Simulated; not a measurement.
# From HSE06 to G0W0: MoS2/WS2 (heterobilayer)

Wanted: the fundamental gap of MoS2/WS2 (heterobilayer) with a many-body correction, and what it costs.

Method: HSE06, then G0W0 on it, plane waves, PAW, in the unnamed code.

## (1) The structure

The cell holds 6 atoms: 1 Mo, 4 S and 1 W. Cell: a = 3.119 Å, b = 3.119 Å, c = 41.100 Å, α = 90.0°, β = 90.0°, γ = 120.0°. Regions: layer 1 (MoS2), 3 atoms (1 Mo and 2 S); layer 2 (WS2), 3 atoms (1 W and 2 S). Vacuum lies along c.

The structure was relaxed with PBEsol-D3(BJ). The runs that relaxed it are not among those shown. Spin-orbit coupling is left out unless a step names it. The default PAW set here is soft_1. Its files were made with PBE. The Coulomb interaction is cut off across the vacuum.

## (2) The starting point: HSE06

The screened hybrid is the usual rung above semilocal functionals: a quarter of exact exchange, cut off beyond a few ångström.

This step: DFT, HSE06, plane waves, PAW.

The input, input.yaml:

```yaml
crystal:
  lattice:
    - [3.1191152314, 0.0, 0.0]
    - [-1.5595576157, 2.7012330277, 0.0]
    - [0.0, 0.0, 41.1]
  atoms:
    - { symbol: Mo, position: [0.3333333333, 0.6666666667, 0.4289241179] }
    - { symbol: S, position: [0.6666666667, 0.3333333333, 0.4668383711] }
    - { symbol: S, position: [0.6666666667, 0.3333333333, 0.3908891087] }
    - { symbol: W, position: [0.6666666667, 0.3333333333, 0.5708371554] }
    - { symbol: S, position: [0.0, 0.0, 0.6091108913] }
    - { symbol: S, position: [0.0, 0.0, 0.5325929808] }
  periodic: [true, true, false]
kpoints:
  mp_grid: { grid: [9, 9, 1] }
  band_path:
    path:
      - [0.0, 0.0, 0.0]
      - [0.5, 0.0, 0.0]
      - [0.3333333333, 0.3333333333, 0.0]
      - [0.1666666667, 0.1666666667, 0.0]
    npoints: 1
hamiltonian:
  xc: hse06
  pseudopotentials: { kind: paw, paw: { folder: "./paw" } }
scf:
  occupations: { method: fixed }
  n_extra_bands: 6
output:
  eigenvalues: true
```

Run with:

```bash
dft run input.yaml --threads 3 --pin off --max-ram 92160MiB --backend cuda --events-out ev --progress --plain --runs-dir out --devices 1 --max-vram 13GiB
```

Numbers of over 12 decimals in the logs are rounded to 6 here.

Log:

```text
scf.n_extra_bands = 6 over 26 filled bands (N_el = 52.0): the run solves 32 bands
GPUs: using 1 of 1 available (devices: 1).
Engine: dft, x86_64-unknown-linux-gnu
Pseudopotentials: kind: paw
Pseudopotential: Mo, paw, valence charge 14, recommended cutoff 420 eV (normal), <dir>
Pseudopotential: S, paw, valence charge 6, recommended cutoff 420 eV (normal), <dir>
Pseudopotential: W, paw, valence charge 14, recommended cutoff 420 eV (normal), <dir>
Functional definition: HSE06
  parameter a = 0.25
  parameter omega = 0.11/bohr
  exchange = pbe_x - a*pbe_x_sr(omega) + a*exact_x_sr(omega)
  correlation = pbe_c
davidson cushion auto → on  (no smearing: the cushion is to keep the highest requested band from converging to the state above it; pin scf.eigensolver.cushion to override)
device memory: the entry about to start is reckoned to put 2.4 GiB on a device that reports 49.3 GiB free (of which the cap on the GPU budget leaves the run 13.0 GiB)
GPU FFT provider: cuFFT
GPU libraries: cuBLAS 13.8.2, cuFFT 12.4.0, cuSOLVER 12.3.4
Crystal: 6 atoms, lattice volume = 346.286 Å³
Basis set: ecut = 420 eV, 6713 PW (Γ)
Bands: 32, of which v1, the nominal top of the filled ones, is band 26 counted from 1 (25 counted from 0)
Symmetry: 6 space group operations
Space group: P3m1 (ITA 156), of the structure as read, at distance tolerance 7.0e-5 Å
k-points: 12 of 81 (time reversal used)
Non-local potential: Mo, projectors of the file, l = 0: 3, l = 1: 2, l = 2: 2, l = 3: 1
Non-local potential: S, projectors of the file, l = 0: 2, l = 1: 2, l = 2: 1
Non-local potential: W, projectors of the file, l = 0: 3, l = 1: 2, l = 2: 2, l = 3: 1
PAW form: soft (Blöchl's): semilocal exchange-correlation on the pseudo side does not see the compensation charge
PAW frozen core: Mo, regenerated for the run's functional, and the local potential with it (the file was generated under x = pbe(κ = 0.804, μ = 0.219515), c = pbe(β = 0.066725))
PAW frozen core: S, regenerated for the run's functional, and the local potential with it (the file was generated under x = pbe(κ = 0.804, μ = 0.219515), c = pbe(β = 0.066725))
PAW frozen core: W, regenerated for the run's functional, and the local potential with it (the file was generated under x = pbe(κ = 0.804, μ = 0.219515), c = pbe(β = 0.066725))
PAW one-centre angular grid: Mo, 590 points (default); XC on 64 Gauss nodes
PAW one-centre angular grid: S, 110 points (default); XC on 64 Gauss nodes
PAW one-centre angular grid: W, 590 points (default); XC on 64 Gauss nodes
Initial wavefunctions: pseudopotential atomic-orbital guess
GPU buffer pool allocated for 165888 grid points (all kernels)
GPU transforms: local potential and band sums: pruned to the plane-wave sphere, on 24×24×288
Functional: x = pbe(κ = 0.804, μ = 0.219515), c = pbe(β = 0.066725), warm-up for x = pbe(κ = 0.804, μ = 0.219515) + 0.25 (exact − pbe) at short range (hse, ω = 0.207870 Å⁻¹), c = pbe(β = 0.066725); HSE06 as pw.x's `hse` composes it (authors' and Libxc's form: `xc: wpbeh`)
iter 1 solved again at ethr=1.38e-2 eV; its pass at ethr=1.00e-1 eV (dr2=7.18e0 eV) is discarded
SCF iter   1: F=—  HF=-18956.858655 eV  |F-HF|=—  |Δ(HF+E_count)|=         —  Δρ=3.83e-2  dr2=7.14e0  ethr=1.38e-2  ⟨swp⟩=3.2  Hψ=2087  notcnv=0
preconditioner: auto → none  [insulator: Δε(μ)=1.130 eV  Ē_g=8.870 eV  n_scr=26 (ndim 8)  ℏωp=12.0 eV  f_vac=0.689]
SCF iter   2: F=—  HF=-18958.216659 eV  |F-HF|=—  |Δ(HF+E_count)|=    1.36e0  Δρ=5.39e-2  dr2=5.41e1  ethr=1.37e-2  ⟨swp⟩=4.7  Hψ=1162  notcnv=0  recentre
SCF iter   3: F=—  HF=-18958.160987 eV  |F-HF|=—  |Δ(HF+E_count)|=   5.57e-2  Δρ=5.13e-2  dr2=3.03e2  ethr=1.37e-2  ⟨swp⟩=5.7  Hψ=1062  notcnv=0
SCF iter   4: F=—  HF=-18955.430683 eV  |F-HF|=—  |Δ(HF+E_count)|=    2.73e0  Δρ=1.64e-2  dr2=2.21e0  ethr=1.37e-2  ⟨swp⟩=3.2  Hψ=931  notcnv=0
SCF iter   5: F=—  HF=-18955.299998 eV  |F-HF|=—  |Δ(HF+E_count)|=   1.31e-1  Δρ=9.36e-3  dr2=2.74e0  ethr=4.25e-3  ⟨swp⟩=3.1  Hψ=909  notcnv=0
SCF iter   6: F=—  HF=-18955.251584 eV  |F-HF|=—  |Δ(HF+E_count)|=   4.84e-2  Δρ=6.36e-3  dr2=1.54e0  ethr=4.25e-3  ⟨swp⟩=2.0  Hψ=852  notcnv=0
SCF iter   7: F=—  HF=-18955.171658 eV  |F-HF|=—  |Δ(HF+E_count)|=   7.99e-2  Δρ=3.08e-3  dr2=3.44e-1  ethr=2.97e-3  ⟨swp⟩=2.0  Hψ=852  notcnv=0
SCF iter   8: F=—  HF=-18955.155634 eV  |F-HF|=—  |Δ(HF+E_count)|=   1.60e-2  Δρ=2.17e-3  dr2=2.51e-1  ethr=6.61e-4  ⟨swp⟩=3.6  Hψ=889  notcnv=0  defer=1
SCF iter   9: F=—  HF=-18955.137308 eV  |F-HF|=—  |Δ(HF+E_count)|=   1.83e-2  Δρ=1.10e-3  dr2=7.32e-2  ethr=4.83e-4  ⟨swp⟩=2.1  Hψ=853  notcnv=0
[...]
SCF 1 stopped early in 15 iterations: F = -18955.127403 eV  dr2 = 1.36e-5
  greatest PAW one-centre occupation: 0.999 electrons in one spin orbital (limit 2), on the W atom at site 3 (counted from 0), in its partial waves of l = 0
device memory: the entry about to start is reckoned to put 3.0 GiB (of the 3.2 GiB reckoned in all, the device holds 0.2 GiB already) on a device that reports 44.2 GiB free (of which the cap on the GPU budget leaves the run 12.8 GiB)
GPU FFT provider: cuFFT
GPU libraries: cuBLAS 13.8.2, cuFFT 12.4.0, cuSOLVER 12.3.4
Initial density: handed on by an earlier stage of this run
Initial wavefunctions: those handed on with the density
GPU buffer pool allocated for 165888 grid points (all kernels)
GPU transforms: local potential and band sums: pruned to the plane-wave sphere, on 24×24×288
Functional: x = pbe(κ = 0.804, μ = 0.219515) + 0.25 (exact − pbe) at short range (hse, ω = 0.207870 Å⁻¹), c = pbe(β = 0.066725); HSE06 as pw.x's `hse` composes it (authors' and Libxc's form: `xc: wpbeh`)
Exchange kernel: α = 0.2500, screened, ω = 0.2079 Å⁻¹, Wigner–Seitz truncation, v(0) = 1046.9216 eV·Å³, q-mesh 9×9×1, nearest image of the exchange supercell L = 28.07 Å, pair-density grid 15×15×180, without the augmentation charges, whose exchange is taken in its separable form by FFT convolution over the k-point mesh (sized by the pseudopotential files, 20×20×288 at the most), smooth part of the exact exchange by density-matrix convolution in up to 14.92 GiB of GPU memory as planned if the GPU has room (build and FFT work areas not counted)
Frozen-core exchange: fock
[...]
preconditioner: auto → none  [insulator: Δε(μ)=1.776 eV  Ē_g=9.744 eV  n_scr=26 (ndim 8)  ℏωp=12.0 eV  f_vac=0.693]
[...]
SCF iter   4: F=—  HF=-18960.209613 eV  |F-HF|=—  |Δ(HF+E_count)|=   9.59e-3  Δρ=8.55e-4  dr2=5.88e-3  ethr=2.61e-7  ⟨swp⟩=5.2  Hψ=1637  notcnv=0
SCF iter   5: F=—  HF=-18960.208859 eV  |F-HF|=—  |Δ(HF+E_count)|=   7.55e-4  Δρ=3.29e-4  dr2=3.54e-3  ethr=2.61e-7  ⟨swp⟩=5.2  Hψ=1530  notcnv=0
SCF iter   6: F=—  HF=-18960.208476 eV  |F-HF|=—  |Δ(HF+E_count)|=   3.83e-4  Δρ=1.51e-4  dr2=1.56e-4  ethr=2.61e-7  ⟨swp⟩=4.8  Hψ=1218  notcnv=0
SCF iter   7: F=—  HF=-18960.209319 eV  |F-HF|=—  |Δ(HF+E_count)|=   8.43e-4  Δρ=2.08e-4  dr2=4.28e-4  ethr=7.36e-8  ⟨swp⟩=4.6  Hψ=1400  notcnv=0
SCF iter   8: F=-18960.209239 eV  HF=-18960.209248 eV  |F-HF|=9.40e-6  |Δ(HF+E_count)|=   7.11e-5  Δρ=5.23e-5  dr2=1.61e-5  ethr=7.36e-8  ⟨swp⟩=4.0  Hψ=1215  notcnv=0
SCF 2 stopped early in 8 iterations: F = -18960.209239 eV  dr2 = 1.61e-5
  greatest PAW one-centre occupation: 1.000 electrons in one spin orbital (limit 2), on the W atom at site 3 (counted from 0), in its partial waves of l = 0
hybrid outer 1: dexx = +1.796e-2 eV, tail = 5.25e-5 eV
GPU FFT provider: cuFFT
GPU libraries: cuBLAS 13.8.2, cuFFT 12.4.0, cuSOLVER 12.3.4
GPU buffer pool allocated for 165888 grid points (all kernels)
GPU transforms: local potential and band sums: pruned to the plane-wave sphere, on 24×24×288
Exchange kernel: α = 0.2500, screened, ω = 0.2079 Å⁻¹, Wigner–Seitz truncation, v(0) = 1046.9216 eV·Å³, q-mesh 9×9×1, nearest image of the exchange supercell L = 28.07 Å, pair-density grid 15×15×180, without the augmentation charges, whose exchange is taken in its separable form by FFT convolution over the k-point mesh (sized by the pseudopotential files, 20×20×288 at the most), smooth part of the exact exchange by density-matrix convolution in up to 14.92 GiB of GPU memory as planned if the GPU has room (build and FFT work areas not counted)
Frozen-core exchange: fock
SCF iter   1: F=—  HF=-18960.209275 eV  |F-HF|=—  |Δ(HF+E_count)|=         —  Δρ=3.34e-5  dr2=3.75e-6  ethr=5.05e-7  ⟨swp⟩=3.0  Hψ=875  notcnv=0
preconditioner: auto → none  [insulator: Δε(μ)=1.660 eV  Ē_g=9.668 eV  n_scr=26 (ndim 8)  ℏωp=12.0 eV  f_vac=0.694]
SCF iter   2: F=—  HF=-18960.209275 eV  |F-HF|=—  |Δ(HF+E_count)|=   4.63e-7  Δρ=1.32e-5  dr2=6.29e-7  ethr=6.27e-9  ⟨swp⟩=4.5  Hψ=1064  notcnv=0
SCF iter   3: F=—  HF=-18960.209276 eV  |F-HF|=—  |Δ(HF+E_count)|=   1.44e-6  Δρ=8.86e-6  dr2=9.03e-7  ethr=9.10e-10  ⟨swp⟩=5.0  Hψ=1229  notcnv=0
SCF iter   4: F=—  HF=-18960.209276 eV  |F-HF|=—  |Δ(HF+E_count)|=   4.76e-8  Δρ=5.49e-6  dr2=5.35e-7  ethr=9.10e-10  ⟨swp⟩=3.8  Hψ=1086  notcnv=0
SCF iter   5: F=-18960.209276 eV  HF=-18960.209276 eV  |F-HF|=7.26e-8  |Δ(HF+E_count)|=   7.27e-8  Δρ=2.19e-6  dr2=8.65e-8  ethr=9.10e-10  ⟨swp⟩=2.7  Hψ=862  notcnv=0
SCF 3 converged in 5 iterations: F = -18960.209276 eV  dr2 = 8.65e-8
hybrid outer 2: dexx = +1.931e-6 eV, tail = 1.88e-7 eV, Δε = 3.89e-3 eV (about 2.56e-4 eV left of the loop's levels)
device memory: the entry about to start is reckoned to put 1.5 GiB on a device that reports 47.4 GiB free (of which the cap on the GPU budget leaves the run 13.0 GiB)
NSCF: frozen V_eff on 4 k-points
hybrid SCF converged: 2 outer / 13 inner (+15 warm-up), last move |dexx| = 1.93e-6 eV, tail = 1.88e-7 eV
Stability not checked: this state was not tested for a lower state beside it, because the functional holds exact exchange (a hybrid, or Hartree-Fock), whose exchange loop this test does not read (fock_operator; see scf.lower_state_search)
Free energy (F): -18960.209276 eV
Frozen-core exchange: fock
Harris-Foulkes:  -18960.209276 eV  (|F-HF|=7.26e-8)
Internal energy: -18960.209276 eV  (E = F + TS)
E sigma→0 (E₀):  -18960.209276 eV
Fermi energy:    -5.551059 eV
--- Per-component energies (eV) ---
  E_band       = -1292.065782
  E_kinetic    = 1270.188274
  E_local      = -196168.896916  (includes V_loc(G=0)·N_el)
  E_nonlocal   = 259.489127
  E_hartree    = 97287.377289
  E_xc         = -642.878416
  E_vxc        = -627.779363  (∫ρ·V_xc dr)
  E_exx        = -128.228205  (= α·E_x^exact, valence–valence)
  E_paw        = -14257.449842  (= ΣΔE_a)
  E_vpaw       = -343.364944  (= ΣTr[D̂ρ^β])
  E_aug_tail   = 0.000196  (compensation charges beyond the density's cutoff)
  E_ewald      = 93423.925199
  E_core_change = -3.735982  (= ΣΔE_core)
  E_smearing   = -0.000000  (= −TS)
  E_closure    = -0.000000  (closes the sum)
  Σ components = -18960.209276   (vs F -18960.209276, Δ=3.64e-12)
--- Band table (eV; the first three rows and the last of 12) ---
  k-point 0: bands = [... 22 lower, -7.8845, -7.8845, -6.6748, -5.5511, -2.6509, -2.6509, -2.3980, -2.3980, ... 2 higher]
  k-point 1: bands = [... 22 lower, -7.8803, -7.4072, -6.7204, -5.9499, -2.8771, -2.7901, -2.6858, -2.6391, ... 2 higher]
  k-point 2: bands = [... 22 lower, -8.2365, -7.6271, -7.1258, -6.9317, -3.5095, -3.1001, -3.0087, -2.7612, ... 2 higher]
  k-point 11: bands = [... 22 lower, -9.1304, -8.8550, -6.2417, -6.1553, -3.8919, -3.5666, -2.4820, -2.1779, ... 2 higher]
  the weakly bound empty levels are not read free of the cell's end (exact_exchange)
```

It took 44 s on 1 × NVIDIA H100 80GB HBM3 (shared by 6 runs) with 3 threads of AMD EPYC 7R13 (Zen 3), shared host; peak memory 1.9 GiB; 59 s of CPU time.

Numbers from this step:

```
gap                             : 1.659 eV
valence top at                  : Γ
conduction bottom at            : K
least direct gap                : 2.263 eV
cell height                     : 41.10 Å
thickness between outer atoms   : 8.969 Å
ionisation potential (top face) : 5.473 eV
electron affinity (top face)    : 3.813 eV
exact-exchange fraction         : 0.25
```

The gap is indirect, with the least direct gap 0.60 eV higher.

[end of part 1 of 2]

[Paths, hosts, dates, memory and timing lines, banners, echoed tables and standing remarks are left out of the program output.]

[Logs are printed without paths, hosts, clocks, repeated set-up lines and the standing remarks that a program may print on its own settings, such as how far it seeks lower states.]

[Runs of the session that timed out or met a known fault of the program may be left out.]

[Cells called generated may have been cut or substituted from an entry of the Crystallography Open Database or the Materials Project.]

[Hosts, paths, dates, database ids (printed as entryN), source tags and the programs' standing remarks are cut or masked in the printed files.]
